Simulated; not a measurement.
# Simulated STM of Cl-GaAs-Cl chair, 2 layers, AB

Aim: Tersoff-Hamann images and vacuum spectra of Cl-GaAs-Cl chair, 2 layers, AB.

Main program and level: unnamed code; plane-wave DFT, PBE-D3(BJ), built-in PAW, in the first sound run; inputs show where later runs differ.

### Step 1. The structure

The cell holds 8 atoms: 4 Cl, 2 As and 2 Ga. Its edges and angles: a = 3.977 Å, b = 3.977 Å, c = 58.207 Å, α = 90.0°, β = 90.0°, γ = 120.0°. Vacuum lies along c.

### Step 2. Relaxing the slab

The starting cell is a guess, so the in-plane lattice and the atoms are relaxed first, with the slab cut off from its images along the normal.

File input.yaml:

```yaml
crystal:
  lattice:
    - [3.9765, 0.0, 0.0]
    - [-1.98825, 3.4437500181, 0.0]
    - [0.0, 0.0, 58.2066666687]
  atoms:
    - { symbol: Cl, position: [0.6666666667, 0.3333333333, 0.3831176268] }
    - { symbol: As, position: [0.6666666667, 0.3333333333, 0.4210857863] }
    - { symbol: Ga, position: [0.3333333333, 0.6666666667, 0.4348871836] }
    - { symbol: Cl, position: [0.3333333333, 0.6666666667, 0.4733707479] }
    - { symbol: Cl, position: [0.0, 0.0, 0.5266292521] }
    - { symbol: As, position: [0.0, 0.0, 0.5645974115] }
    - { symbol: Ga, position: [0.6666666667, 0.3333333333, 0.5783988088] }
    - { symbol: Cl, position: [0.6666666667, 0.3333333333, 0.6168823732] }
  periodic: [true, true, false]
kpoints:
  mp_grid: { grid: [8, 8, 1] }
hamiltonian:
  xc: pbe
  dispersion: d3bj
scf:
  occupations: { method: fermi_dirac, width: 0.05 }
  convergence: { dr2_threshold: 1.0e-09 }
relax:
  f_tol: 0.015
  max_steps: 90
  cell: {}
output:
  write_potential: true
  write_density: true
  volumetric_format: npy
```

On the command line:

```console
$ dft run input.yaml --threads 4 --pin off --max-ram 12288MiB --backend cpu --events-out ev --progress --plain --runs-dir out
```

Numbers of over 12 decimals in the logs are rounded to 6 here.

The log of the run:

```text
Warning: relax.cell: scf.convergence.dr2_threshold = 1e-9 eV is looser than the 1.43555769471e-10 eV advised for a relaxation that steers and ends on the stress (1e-10 eV for each atom of the cell: 8, times the square of relax.cell.stress_2d_tol = 0.05 N/m over 23.6 Å (the atoms' height at the walk's start and 5 Å past either face), 2.118e-2 GPa, over a crystal's default 0.05). What an SCF threshold leaves in a stress goes as its square root, and in the free energy as the threshold itself, and one threshold admits the most on a small cell: [figures from the program's tests cut] Set scf.convergence.dr2_threshold to 1.43555769471e-10 eV or tighter. [rest of the remark cut]
Engine: dft, aarch64-unknown-linux-gnu
Pseudopotentials: kind: paw
Pseudopotential: Cl, paw, valence charge 7, recommended cutoff 420 eV (normal), Cl.paw
Pseudopotential: As, paw, valence charge 15, recommended cutoff 420 eV (normal), As.paw
Pseudopotential: Ga, paw, valence charge 13, recommended cutoff 420 eV (normal), Ga.paw
Functional definition: PBE
  parameter kappa = 0.804
  parameter beta = 0.066725
  exchange = pbe_x(kappa = kappa, mu = beta*pi^2/3)
  correlation = pbe_c(beta = beta)
Crystal: 8 atoms, lattice volume = 797.086 Å³
Basis set: ecut = 420 eV, 15723 PW (Γ), exchange–correlation on 54×54×800 points (8 copies of the dense FFT grid, shifted against one another)
Bands: 51, of which v1, the nominal top of the filled ones, is band 42 counted from 1 (41 counted from 0)
Symmetry: 6 space group operations
Space group: P3m1 (ITA 156), of the structure as read, at distance tolerance 9.3e-5 Å
k-points: 10 of 64 (time reversal used)
Non-local potential: Cl, projectors of the file, l = 0: 2, l = 1: 2, l = 2: 2
Non-local potential: As, projectors of the file, l = 0: 2, l = 1: 2, l = 2: 3, l = 3: 1
Non-local potential: Ga, projectors of the file, l = 0: 2, l = 1: 2, l = 2: 3, l = 3: 1
PAW form: soft (Blöchl's): semilocal exchange-correlation on the pseudo side does not see the compensation charge
PAW one-centre angular grid: Cl, 110 points (default); XC on 64 Gauss nodes
PAW one-centre angular grid: As, 590 points (default); XC on 64 Gauss nodes
PAW one-centre angular grid: Ga, 590 points (default); XC on 64 Gauss nodes
Initial density: superposition of atomic densities (neutral atoms: chi_scale 0, normalization atom), corrected by the library's trained network
Initial wavefunctions: pseudopotential atomic-orbital guess
Functional: x = pbe(κ = 0.804, μ = 0.219515), c = pbe(β = 0.066725)
SCF iter   1: F=—  HF=-21602.436900 eV  |F-HF|=—  |Δ(HF+E_count)|=         —  Δρ=1.12e-3  dr2=5.06e-2  ethr=1.77e-3  ⟨swp⟩=11.8  Hψ=2713  notcnv=0  defer=8
preconditioner: auto → Resta (q_TF=auto, 1.875 Å⁻¹)  ε∞=1.7  [insulator: Δε(μ)=1.065 eV  Ē_g=12.860 eV  σ=0.050 eV  W_gap=1.00  n_scr=88 (ndim 8)  ℏωp=10.5 eV  f_vac=0.717  D(μ)=0.00/eV (n_scr^D=0)  ε∞_Penn≈1.7  vacuum switching on, ρ_ref=1.2e-2 e/Å³]
SCF iter   2: F=—  HF=-21602.425272 eV  |F-HF|=—  |Δ(HF+E_count)|=   1.16e-2  Δρ=9.03e-4  dr2=2.55e-2  ethr=6.02e-5  ⟨swp⟩=4.0  Hψ=1184  notcnv=0  defer=24
preconditioner: auto → LDOS  [insulator: Δε(μ)=0.270 eV  Ē_g=12.786 eV  σ=0.050 eV  W_gap=0.87  n_scr=88 (ndim 8)  ℏωp=10.5 eV  f_vac=0.716  D(μ)=0.11/eV (n_scr^D=2)  ε∞_Penn≈1.7  β→1.0]
SCF iter   3: F=—  HF=-21602.423556 eV  |F-HF|=—  |Δ(HF+E_count)|=   1.72e-3  Δρ=5.62e-4  dr2=1.76e-2  ethr=3.03e-5  ⟨swp⟩=2.9  Hψ=744  notcnv=0  defer=24
SCF iter   4: F=—  HF=-21602.421563 eV  |F-HF|=—  |Δ(HF+E_count)|=   1.99e-3  Δρ=2.15e-4  dr2=1.31e-3  ethr=2.09e-5  ⟨swp⟩=1.2  Hψ=619  notcnv=0  defer=24
SCF iter   5: F=—  HF=-21602.421427 eV  |F-HF|=—  |Δ(HF+E_count)|=   1.36e-4  Δρ=6.28e-5  dr2=9.07e-5  ethr=1.56e-6  ⟨swp⟩=3.0  Hψ=750  notcnv=0  defer=24
SCF iter   6: F=—  HF=-21602.421394 eV  |F-HF|=—  |Δ(HF+E_count)|=   3.30e-5  Δρ=2.66e-5  dr2=1.61e-5  ethr=1.08e-7  ⟨swp⟩=3.5  Hψ=948  notcnv=0  defer=24
SCF iter   7: F=—  HF=-21602.421396 eV  |F-HF|=—  |Δ(HF+E_count)|=   2.52e-6  Δρ=1.03e-5  dr2=2.00e-6  ethr=1.92e-8  ⟨swp⟩=2.6  Hψ=678  notcnv=0  defer=24
SCF iter   8: F=—  HF=-21602.421361 eV  |F-HF|=—  |Δ(HF+E_count)|=   3.55e-5  Δρ=4.08e-6  dr2=1.82e-7  ethr=2.38e-9  ⟨swp⟩=2.9  Hψ=931  notcnv=0  defer=24
SCF iter   9: F=—  HF=-21602.421361 eV  |F-HF|=—  |Δ(HF+E_count)|=   1.29e-7  Δρ=1.26e-6  dr2=9.16e-8  ethr=2.17e-10  ⟨swp⟩=2.8  Hψ=865  notcnv=0  defer=24
SCF iter  10: F=—  HF=-21602.421361 eV  |F-HF|=—  |Δ(HF+E_count)|=   1.49e-9  Δρ=4.12e-7  dr2=2.98e-9  ethr=1.09e-10  ⟨swp⟩=2.1  Hψ=639  notcnv=0  defer=24
SCF iter  11: F=-21602.421361 eV  HF=-21602.421361 eV  |F-HF|=4.58e-10  |Δ(HF+E_count)|=   2.64e-9  Δρ=1.55e-7  dr2=4.65e-10  ethr=1.19e-12  ⟨swp⟩=10.5  Hψ=3735  notcnv=0
SCF 1 converged in 11 iterations: F = -21602.421361 eV  dr2 = 4.65e-10
  greatest PAW one-centre occupation: 0.999 electrons in one spin orbital (limit 2), on the As atom at site 1 (counted from 0), in its partial waves of l = 2
relax step   1: F+E_penalty+E_count = -21602.42136108 eV  Δ(F+E_penalty+E_count) = +0.000e0 eV  max|allowed force component| = 1.173e0 eV/Å  Δτ_max = 0.0000 Å  P = +4.038 N/m  Ω = 797.086 Å³  fix = [c, alpha, beta]  reactions: c +0.000 N/m  (11 SCF iters, accepted)
Crystal: 8 atoms, lattice volume = 837.997 Å³
Basis set: ecut = 420 eV, 16311 PW (Γ), exchange–correlation on 54×54×800 points (8 copies of the dense FFT grid, shifted against one another)
Initial density: handed on by an earlier stage of this run
Initial wavefunctions: those handed on with the density
iter 1 solved again at ethr=2.92e-4 eV; its pass at ethr=3.10e-3 eV (dr2=2.45e-1 eV) is discarded
SCF iter   1: F=—  HF=-21602.673307 eV  |F-HF|=—  |Δ(HF+E_count)|=         —  Δρ=6.07e-3  dr2=2.54e-1  ethr=2.92e-4  ⟨swp⟩=4.2  Hψ=2902  notcnv=0
preconditioner: auto → LDOS  [insulator: Δε(μ)=0.895 eV  Ē_g=12.911 eV  σ=0.050 eV  W_gap=0.63  n_scr=100 (ndim 8)  ℏωp=10.3 eV  f_vac=0.724  D(μ)=0.45/eV (n_scr^D=4)  ε∞_Penn≈1.6  β→1.0]
SCF iter   2: F=—  HF=-21602.699436 eV  |F-HF|=—  |Δ(HF+E_count)|=   2.61e-2  Δρ=3.46e-3  dr2=2.34e-1  ethr=2.92e-4  ⟨swp⟩=5.1  Hψ=1133  notcnv=0  defer=6
preconditioner: auto → Resta (q_TF=auto, 1.860 Å⁻¹)  ε∞=1.6  [insulator: Δε(μ)=0.446 eV  Ē_g=12.894 eV  σ=0.050 eV  W_gap=0.98  n_scr=100 (ndim 8)  ℏωp=10.3 eV  f_vac=0.724  D(μ)=0.02/eV (n_scr^D=0)  ε∞_Penn≈1.6  vacuum switching on, ρ_ref=1.2e-2 e/Å³  β→0.5]
SCF iter   3: F=—  HF=-21602.633542 eV  |F-HF|=—  |Δ(HF+E_count)|=   6.59e-2  Δρ=1.22e-3  dr2=1.36e-2  ethr=2.79e-4  ⟨swp⟩=3.1  Hψ=950  notcnv=0  defer=41
[...]
SCF iter  10: F=—  HF=-21602.666119 eV  |F-HF|=—  |Δ(HF+E_count)|=   6.11e-8  Δρ=7.79e-7  dr2=2.84e-9  ethr=8.22e-11  ⟨swp⟩=2.8  Hψ=985  notcnv=0  defer=32
SCF iter  11: F=-21602.666119 eV  HF=-21602.666119 eV  |F-HF|=2.11e-9  |Δ(HF+E_count)|=   7.35e-9  Δρ=2.61e-7  dr2=3.64e-10  ethr=1.19e-12  ⟨swp⟩=11.1  Hψ=3832  notcnv=0
SCF 3 converged in 11 iterations: F = -21602.666119 eV  dr2 = 3.64e-10
relax step   3: F+E_penalty+E_count = -21602.66611935 eV  Δ(F+E_penalty+E_count) = -3.441e-2 eV  max|allowed force component| = 1.669e-1 eV/Å  Δτ_max = 0.1849 Å  P = -0.456 N/m  Ω = 858.011 Å³  energy of the carried Pulay correction = -1.717e-3 eV  fix = [c, alpha, beta]  reactions: c -0.000 N/m  (11 SCF iters, accepted)
[...]
relax step   4: F+E_penalty+E_count = -21602.67030206 eV  Δ(F+E_penalty+E_count) = -4.183e-3 eV  max|allowed force component| = 1.427e-2 eV/Å  Δτ_max = 0.0216 Å  P = -0.049 N/m  Ω = 854.499 Å³  energy of the carried Pulay correction = -1.621e-3 eV  fix = [c, alpha, beta]  reactions: c -0.000 N/m  (9 SCF iters, accepted)
[...]
relax step   5: F+E_penalty+E_count = -21602.67037069 eV  Δ(F+E_penalty+E_count) = -6.863e-5 eV  max|allowed force component| = 4.841e-3 eV/Å  Δτ_max = 0.0113 Å  P = -0.001 N/m  Ω = 853.993 Å³  energy of the carried Pulay correction = -1.607e-3 eV  fix = [c, alpha, beta]  reactions: c -0.000 N/m  (9 SCF iters, accepted)
Basis set: ecut = 420 eV, 16551 PW (Γ), exchange–correlation on 60×60×800 points (8 copies of the dense FFT grid, shifted against one another)
Initial wavefunctions: pseudopotential atomic-orbital guess (no wavefunctions were taken with the density)
iter 1 solved again at ethr=5.67e-7 eV; its pass at ethr=3.10e-3 eV (dr2=4.76e-4 eV) is discarded
SCF iter   1: F=—  HF=-21602.653237 eV  |F-HF|=—  |Δ(HF+E_count)|=         —  Δρ=2.37e-4  dr2=1.30e-5  ethr=5.67e-7  ⟨swp⟩=4.9  Hψ=4693  notcnv=0
preconditioner: auto → LDOS  [insulator: Δε(μ)=0.174 eV  Ē_g=12.866 eV  σ=0.050 eV  W_gap=0.68  n_scr=100 (ndim 8)  ℏωp=10.2 eV  f_vac=0.728  D(μ)=0.24/eV (n_scr^D=4)  ε∞_Penn≈1.6  β→1.0]
SCF iter   2: F=—  HF=-21602.672335 eV  |F-HF|=—  |Δ(HF+E_count)|=   1.91e-2  Δρ=2.19e-5  dr2=7.36e-6  ethr=1.55e-8  ⟨swp⟩=3.6  Hψ=1411  notcnv=0  defer=5
SCF iter   3: F=—  HF=-21602.672227 eV  |F-HF|=—  |Δ(HF+E_count)|=   1.08e-4  Δρ=1.90e-5  dr2=9.33e-6  ethr=8.77e-9  ⟨swp⟩=2.9  Hψ=1027  notcnv=0  defer=4
SCF iter   4: F=—  HF=-21602.672292 eV  |F-HF|=—  |Δ(HF+E_count)|=   6.45e-5  Δρ=7.74e-6  dr2=1.34e-6  ethr=8.77e-9  ⟨swp⟩=2.6  Hψ=773  notcnv=0  defer=4
SCF iter   5: F=—  HF=-21602.672296 eV  |F-HF|=—  |Δ(HF+E_count)|=   4.04e-6  Δρ=1.97e-6  dr2=6.06e-8  ethr=1.60e-9  ⟨swp⟩=2.7  Hψ=829  notcnv=0  defer=4
SCF iter   6: F=—  HF=-21602.672299 eV  |F-HF|=—  |Δ(HF+E_count)|=   3.17e-6  Δρ=8.30e-7  dr2=1.01e-8  ethr=7.21e-11  ⟨swp⟩=2.9  Hψ=1002  notcnv=0  defer=4
SCF iter   7: F=-21602.672300 eV  HF=-21602.672300 eV  |F-HF|=6.10e-9  |Δ(HF+E_count)|=   7.63e-7  Δρ=2.35e-7  dr2=8.19e-10  ethr=1.19e-12  ⟨swp⟩=19.5  Hψ=4527  notcnv=0
SCF 6 converged in 7 iterations: F = -21602.672300 eV  dr2 = 8.19e-10
relax step   6: F+E_penalty+E_count = -21602.67229978 eV  Δ(F+E_penalty+E_count) = -1.929e-3 eV  max|allowed force component| = 4.954e-3 eV/Å  Δτ_max = 0.0000 Å  P = +0.012 N/m  Ω = 853.993 Å³  fix = [c, alpha, beta]  reactions: c +0.000 N/m  stress off target by 1.25e-2 N/m on what of the cell is left free  SCF on the basis re-selected at this cell (its energy is not comparable with the rows above)  (7 SCF iters)
basis re-selected at this cell: Δ(F+E_penalty+E_count) = -1.929e-3 eV, ΔP = +0.013 N/m vs the last step (what re-selecting the basis moved, of the pressure what is left beyond the Pulay correction that the steps carried, after the strain that the cell walked since its last selection, with what the two solves' SCF thresholds leave and, on support functions, any second-order correction that the steps lacked; it is no measure of the basis error at this ecutwfc). The dense FFT grid was sized anew with the basis: this SCF ran on 30×30×400 points, the steps before it on 27×27×400, so part of this shift can come from that change (see relax.cell in the input reference). [rest of the remark cut]
WARN: The output density's exchange-correlation potential varies sharply where the density is thin. Do not read a vacuum level from v_tot or v_xc, or from such a field of the output density. On a cell that repeats whose density bears no net charge and no dipole along the vacuum's axis use v_es (v_loc + v_h of the components); under efield.dipole_correction with no amplitude use v_es + v_field, which holds any externa [...]
SCF converged after 7 iterations
Free energy (F): -21602.672300 eV
Harris-Foulkes:  -21602.672300 eV  (|F-HF|=6.10e-9)
Internal energy: -21602.670156 eV  (E = F + TS)
E sigma→0 (E₀):  -21602.671228 eV
Entropy (-TS):   -0.002143 eV (-0.268 meV/atom)
Fermi energy:    -6.018019 eV
--- Per-component energies (eV) ---
  E_band       = -1797.955402
  E_kinetic    = 1077.111431
  E_local      = -433385.429160  (includes V_loc(G=0)·N_el)
  E_nonlocal   = -374.635877
  E_hartree    = 215996.054590
  E_xc         = -721.261029
  E_vxc        = -757.268439  (∫ρ·V_xc dr)
  E_paw        = -10287.459766  (= ΣΔE_a)
  E_vpaw       = -349.848028  (= ΣTr[D̂ρ^β])
  E_aug_tail   = 0.000136  (compensation charges beyond the density's cutoff)
  E_ewald      = 206094.382468
  E_disp       = -1.432949  (pairwise vdW)
  E_smearing   = -0.002143  (= −TS)
  E_closure    = -0.000000  (closes the sum)
  Σ components = -21602.672300   (vs F -21602.672300, Δ=0.00e0)
--- Forces (eV/Å), atoms counted from 1 ---
  atom   1  Cl    -0.00000000    -0.00000000    -0.00067437
  atom   2  As    -0.00000000     0.00000000     0.00084352
  atom   3  Ga     0.00000000    -0.00000000     0.00090546
  atom   4  Cl    -0.00000000    -0.00000000    -0.00253526
  atom   5  Cl     0.00000000    -0.00000000     0.00495543
  atom   6  As     0.00000000     0.00000000    -0.00383369
  atom   7  Ga     0.00000000    -0.00000000     0.00223805
  atom   8  Cl     0.00000000    -0.00000000    -0.00188694
  max |Σ_I F_I| component: 1.22e-5 eV/Å
--- 2D stress c σ (N/m, compression-positive) ---
        0.012456       0.000000      -0.000000
        0.000000       0.012456       0.000000
       -0.000000       0.000000       0.000000
  P = ½ c Tr σ = 0.0125 N/m
--- Band table (eV; the first three rows and the last of 10) ---
  k-point 0: bands = [... 38 lower, -6.9018, -6.9018, -6.1295, -6.1295, -5.9565, -5.1881, -4.8445, -3.9534, ... 5 higher]
  k-point 1: bands = [... 38 lower, -7.6148, -7.0547, -6.9715, -6.2799, -4.8956, -4.7187, -4.1228, -3.8622, ... 5 higher]
  k-point 2: bands = [... 38 lower, -7.7448, -7.6198, -7.3313, -6.5517, -4.5328, -4.3622, -3.7340, -3.5716, ... 5 higher]
  k-point 9: bands = [... 38 lower, -8.2284, -8.0900, -7.9777, -7.4123, -4.0000, -3.2164, -2.4275, -1.6744, ... 5 higher]
  the weakly bound empty levels are not read free of the cell's end (no_gap_told)
--- Relaxed structure (5 steps of the walk, 5 accepted, 1 SCFs on fresh bases) ---
  F+E_penalty+E_count = -21602.67229978 eV   max|allowed force component| = 4.954e-3 eV/Å   (the final SCF, on the basis selected at the relaxed cell)
  cell:  # Å, volume = 853.9933 Å³
    - [4.116002, 0.0, 0]
    - [-2.058001, 3.564562, 0]
    - [0, 0, 58.2066666687]
  atoms:
    - { symbol: Cl, position: [0.666667, 0.333333, 0.388635] }
    - { symbol: As, position: [0.666667, 0.333333, 0.426229] }
    - { symbol: Ga, position: [0.333333, 0.666667, 0.438778] }
    - { symbol: Cl, position: [0.333333, 0.666667, 0.475862] }
    - { symbol: Cl, position: [1.7347234758152478e-17, -9.251858538489117e-17, 0.523606] }
    - { symbol: As, position: [1.7347234758152478e-17, -9.251858538489117e-17, 0.561168] }
    - { symbol: Ga, position: [0.666667, 0.333333, 0.573824] }
    - { symbol: Cl, position: [0.666667, 0.333333, 0.610868] }
```

It took 78 s on 4 threads of Arm Neoverse V1, shared host; peak memory 1.5 GiB; 5 min of CPU time.

Relaxation path:

| step | energy less that of the first step (eV) | largest force component (eV/Å) | volume (Å³) |
| --- | --- | --- | --- |
| 1 | 0.0000 | 1.1732 | 797.09 |
| 2 | -0.2103 | 0.4219 | 838.00 |
| 3 | -0.2448 | 0.1669 | 858.01 |
| 4 | -0.2489 | 0.0143 | 854.50 |
| 5 | -0.2490 | 0.0048 | 853.99 |
| 6* | -0.2509 | 0.0050 | 853.99 |

Relaxation steps marked * repeat the geometry before them on a plane-wave basis chosen anew for their cell, so energy and pressure can jump there.

Forces are held to the 6 operations that the run works with; a distortion that breaks them can't arise in this run.

| cell as run | before | after | change |
| --- | --- | --- | --- |
| a (Å) | 3.977 | 4.116 | +3.5 % |
| b (Å) | 3.977 | 4.116 | +3.5 % |

The atoms that moved most (Å, along periodic axes as changes of fractional coordinates times the final cell, across vacuum about the mean position):

| atom | dx | dy | dz | length |
| --- | --- | --- | --- | --- |
| Cl8 | 0.000 | 0.000 | -0.350 | 0.350 |
| Cl1 | 0.000 | 0.000 | 0.321 | 0.321 |
| As2 | 0.000 | 0.000 | 0.299 | 0.299 |
| Ga7 | 0.000 | 0.000 | -0.266 | 0.266 |
| Ga3 | 0.000 | 0.000 | 0.226 | 0.226 |
| As6 | 0.000 | 0.000 | -0.200 | 0.200 |
| Cl5 | 0.000 | 0.000 | -0.176 | 0.176 |
| Cl4 | 0.000 | 0.000 | 0.145 | 0.145 |

This step gave:

```
energy at zero smearing : -21602.6712 eV
```

The lattice constant a goes from 3.977 to 4.116 Å.

(Part 1 of 4 ends here.)

[Logs are printed without paths, hosts, clocks, repeated set-up lines and the standing remarks that a program may print on its own settings, such as how far it seeks lower states.]

[Hosts, paths, dates, database ids (printed as entryN), source tags and the programs' standing remarks are cut or masked in the printed files.]
